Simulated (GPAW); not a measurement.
# Collinear magnetic orders of 1 ML Fe on Ta(110), 3 substrate layers with GPAW

A self-consistent run ends on one state, which hangs on the start. Several orders of 1 ML Fe on Ta(110), 3 substrate layers are started in GPAW and their energies compared.

Calculated with GPAW 26.7.0; PBE; plane waves with GPAW's PAW setups, scalar-relativistic.

This is a report of a sequence of runs, with most program output left out.

**1. The structure**

The cell holds 4 atoms: 3 Ta and 1 Fe. Cell: a = 2.860 Å, b = 2.860 Å, c = 20.794 Å, α = 90.0°, β = 90.0°, γ = 109.5°. pseudomorphic film on the substrate's lattice, hard-sphere layer spacings, unrelaxed, 14 A of vacuum. Vacuum lies along c.

**2. Order 1, typed as ferro +**

Parallel moments need no larger cell; this start tests for a ferromagnetic state only.

order1.py reads:

```python
import json
import numpy as np
from ase import Atoms
from ase.parallel import paropen, parprint
from gpaw import GPAW

atoms = Atoms(['Ta', 'Ta', 'Ta', 'Fe'],
    cell=[[1.65128, -2.335263, 0.0],
         [1.65128, 2.335263, 0.0],
         [0.0, 0.0, 20.794118]],
    scaled_positions=[[0.0, 0.0, 0.336634],
         [0.5, 0.5, 0.448938],
         [0.0, 0.0, 0.561242],
         [0.5, 0.5, 0.663366]],
    pbc=True,
    magmoms=[0.0, 0.0, 0.0, 2.8])
atoms.calc = GPAW(mode={'name': 'pw', 'ecut': 500},
    xc='PBE',
    kpts={'size': (12, 12, 1), 'gamma': True},
    occupations={'name': 'fermi-dirac', 'width': 0.05},
    convergence={'density': 1e-05, 'energy': 1e-05},
    maxiter=250,
    symmetry={'tolerance': 1e-4},
    txt='order1.txt')
e = atoms.get_potential_energy(force_consistent=True)
res = {'free_energy': e, 'energy_sigma0': atoms.get_potential_energy(), 'fermi_energy': atoms.calc.get_fermi_level()}
res['moments'] = atoms.get_magnetic_moments().tolist()
res['total'] = atoms.get_magnetic_moment()
parprint('site moments (muB):', np.round(res['moments'], 3))
parprint(f"total moment: {res['total']:.3f} muB")
parprint(f'free energy: {e:.6f} eV')
atoms.calc.write('order1.gpw')
with paropen('results.json', 'w') as f:
    json.dump(res, f)
```

Launch:

```sh
$ OMP_NUM_THREADS=1 mpirun -n 4 gpaw python order1.py > order1.log
```

Elapsed: 1.8 min, on 4 MPI ranks of Arm Neoverse V1, shared host; peak memory 1.1 GiB; 7.2 min of CPU time.

Spin moment in the augmentation sphere by atom:

```csv
atom,spin moment in the augmentation sphere (μB)
Ta1,-0.02
Ta2,-0.02
Ta3,-0.20
Fe4,2.58
```

Numbers from this step:

| Quantity | Value |
| --- | --- |
| magnetization | 2.249 μB |
| final state | ferromagnetic |

After 25 cycles the largest moment stands at 2.58 μB.

**3. Start 2: antiferro q=(0,1/2,0) +-**

Another pattern of signs weighs the neighbour shells otherwise.

This order needs a doubled cell of 8 atoms. Its mesh is chosen so that both cells sample the same points.

order2.py reads:

```python
import json
import numpy as np
from ase import Atoms
from ase.parallel import paropen, parprint
from gpaw import GPAW

atoms = Atoms(['Ta', 'Ta', 'Ta', 'Ta', 'Ta', 'Ta', 'Fe', 'Fe'],
    cell=[[1.65128, -2.335263, 0.0],
         [3.30256, 4.670526, 0.0],
         [0.0, 0.0, 20.794118]],
    scaled_positions=[[0.0, 0.0, 0.336634],
         [0.0, 0.5, 0.336634],
         [0.5, 0.25, 0.448938],
         [0.5, 0.75, 0.448938],
         [0.0, 0.0, 0.561242],
         [0.0, 0.5, 0.561242],
         [0.5, 0.25, 0.663366],
         [0.5, 0.75, 0.663366]],
    pbc=True,
    magmoms=[0.0, 0.0, 0.0, 0.0, 0.0, 0.0, 2.8, -2.8])
atoms.calc = GPAW(mode={'name': 'pw', 'ecut': 500},
    xc='PBE',
    kpts={'size': (12, 6, 1), 'gamma': True},
    occupations={'name': 'fermi-dirac', 'width': 0.05},
    convergence={'density': 1e-05, 'energy': 1e-05},
    maxiter=250,
    symmetry={'tolerance': 1e-4},
    txt='order2.txt')
e = atoms.get_potential_energy(force_consistent=True)
res = {'free_energy': e, 'energy_sigma0': atoms.get_potential_energy(), 'fermi_energy': atoms.calc.get_fermi_level()}
res['moments'] = atoms.get_magnetic_moments().tolist()
res['total'] = atoms.get_magnetic_moment()
parprint('site moments (muB):', np.round(res['moments'], 3))
parprint(f"total moment: {res['total']:.3f} muB")
parprint(f'free energy: {e:.6f} eV')
atoms.calc.write('order2.gpw')
with paropen('results.json', 'w') as f:
    json.dump(res, f)
```

Launch:

```sh
$ OMP_NUM_THREADS=1 mpirun -n 4 gpaw python order2.py > order2.log
```

Wall time 7.9 min (4 MPI ranks); peak memory 1.9 GiB.

Spin moment in the augmentation sphere by atom:

```csv
atom,spin moment in the augmentation sphere (μB)
Ta1,0.00
Ta2,0.00
Ta3,0.00
Ta4,0.00
Ta5,0.00
Ta6,0.00
Fe7,2.56
Fe8,-2.56
```

This step gave:

```yaml
magnetization: 0 μB
final_state: antiferromagnetic
```

It lies 79.2 meV a seeded atom over the first start, and its largest moment is 2.56 μB against 2.58 μB.

**4. Start 3: antiferro q=(1/2,1/2,0) +-**

The cell is doubled to 8 atoms to hold this order. Its mesh is chosen so that both cells sample the same points.

order3.py reads:

```python
import json
import numpy as np
from ase import Atoms
from ase.parallel import paropen, parprint
from gpaw import GPAW

atoms = Atoms(['Ta', 'Ta', 'Ta', 'Ta', 'Ta', 'Ta', 'Fe', 'Fe'],
    cell=[[3.30256, -4.670526, 0.0],
         [3.30256, 0.0, 0.0],
         [0.0, 0.0, 20.794118]],
    scaled_positions=[[0.0, 0.0, 0.336634],
         [0.5, 0.0, 0.336634],
         [0.0, 0.5, 0.448938],
         [0.5, 0.5, 0.448938],
         [0.0, 0.0, 0.561242],
         [0.5, 0.0, 0.561242],
         [0.0, 0.5, 0.663366],
         [0.5, 0.5, 0.663366]],
    pbc=True,
    magmoms=[0.0, 0.0, 0.0, 0.0, 0.0, 0.0, 2.8, -2.8])
atoms.calc = GPAW(mode={'name': 'pw', 'ecut': 500},
    xc='PBE',
    kpts={'size': (6, 12, 1), 'gamma': True},
    occupations={'name': 'fermi-dirac', 'width': 0.05},
    convergence={'density': 1e-05, 'energy': 1e-05},
    maxiter=250,
    symmetry={'tolerance': 1e-4},
    txt='order3.txt')
e = atoms.get_potential_energy(force_consistent=True)
res = {'free_energy': e, 'energy_sigma0': atoms.get_potential_energy(), 'fermi_energy': atoms.calc.get_fermi_level()}
res['moments'] = atoms.get_magnetic_moments().tolist()
res['total'] = atoms.get_magnetic_moment()
parprint('site moments (muB):', np.round(res['moments'], 3))
parprint(f"total moment: {res['total']:.3f} muB")
parprint(f'free energy: {e:.6f} eV')
atoms.calc.write('order3.gpw')
with paropen('results.json', 'w') as f:
    json.dump(res, f)
```

Launch:

```sh
$ OMP_NUM_THREADS=1 mpirun -n 4 gpaw python order3.py > order3.log
```

Wall time 9.5 min (4 MPI ranks); peak memory 1.9 GiB; 38 min of CPU time.

Spin moment in the augmentation sphere by atom:

```csv
atom,spin moment in the augmentation sphere (μB)
Ta1,0.03
Ta2,-0.03
Ta3,0.01
Ta4,-0.01
Ta5,-0.21
Ta6,0.21
Fe7,2.60
Fe8,-2.60
```

Read from the output:

```
magnetization : 0 μB
final state   : antiferromagnetic
```

It lies 80.8 meV a seeded atom over the first start, and its largest moment is 2.60 μB against 2.58 μB.

**5. Start 4: no spin polarisation**

This run holds no moments, which gives a state to set the others against.

nospin.py reads:

```python
import json
import numpy as np
from ase import Atoms
from ase.parallel import paropen, parprint
from gpaw import GPAW

atoms = Atoms(['Ta', 'Ta', 'Ta', 'Fe'],
    cell=[[1.65128, -2.335263, 0.0],
         [1.65128, 2.335263, 0.0],
         [0.0, 0.0, 20.794118]],
    scaled_positions=[[0.0, 0.0, 0.336634],
         [0.5, 0.5, 0.448938],
         [0.0, 0.0, 0.561242],
         [0.5, 0.5, 0.663366]],
    pbc=True)
atoms.calc = GPAW(mode={'name': 'pw', 'ecut': 500},
    xc='PBE',
    kpts={'size': (12, 12, 1), 'gamma': True},
    occupations={'name': 'fermi-dirac', 'width': 0.05},
    convergence={'density': 1e-05, 'energy': 1e-05},
    maxiter=250,
    symmetry={'tolerance': 1e-4},
    txt='nospin.txt')
e = atoms.get_potential_energy(force_consistent=True)
res = {'free_energy': e, 'energy_sigma0': atoms.get_potential_energy(), 'fermi_energy': atoms.calc.get_fermi_level()}
parprint(f'free energy: {e:.6f} eV')
atoms.calc.write('nospin.gpw')
with paropen('results.json', 'w') as f:
    json.dump(res, f)
```

Launch:

```sh
$ OMP_NUM_THREADS=1 mpirun -n 4 gpaw python nospin.py > nospin.log
```

Wall time 50 s (4 MPI ranks); peak memory 0.89 GiB.

This step gave:

* final state: non-magnetic (no spin polarisation)

It lies 604 meV a seeded atom over the first start.

**6. Ranking**

These are free energies at a smearing of 0.05 eV, so its entropy term is in the differences. They are divided by the number of seeded atoms, so that cells of unlike size compare. Wavevectors q in the names are fractions of the reciprocal vectors of the first run's cell.

Orders:

```csv
start,final state,typed order kept,energy over the lowest (meV a seeded atom),largest site moment (μB),net moment (μB a primitive cell),mesh matched,CPU time (s)
ferro +,ferromagnetic,yes,0,2.575,2.249,yes,432.9
"antiferro q=(0,1/2,0) +-",antiferromagnetic,yes,79.18,2.563,0,yes,1899
"antiferro q=(1/2,1/2,0) +-",antiferromagnetic,yes,80.8,2.6,0,yes,2291
no spin polarisation,non-magnetic,-,604.4,0,0,yes,198.1
```

**7. What came out**

* lowest state found: ferromagnetic (typed ferro +)
* largest site moment: 2.58 μB
* next state: antiferromagnetic, 79.2 meV a seeded atom higher
* energy gained by spin polarisation: 604 meV a seeded atom

What this shows: The lowest state found is ferromagnetic, reached from the start ferro +, with moments up to 2.58 μB. The next state costs 79 meV a seeded atom. This is the lowest of 4 finished starts, no proof of the ground state.

[Logs and program files are shortened in this print: banners, set-up blocks, solver, clock and traceback lines can be left out without a mark of their own.]

[Logs are printed without paths, hosts, clocks, repeated set-up lines and the standing remarks that a program may print on its own settings, such as how far it seeks lower states.]

[Hosts, paths, dates, database ids (printed as entryN), source tags and the programs' standing remarks are cut or masked in the printed files.]

[Where a cell is said to come from a database of computed structures, the database is the Materials Project.]
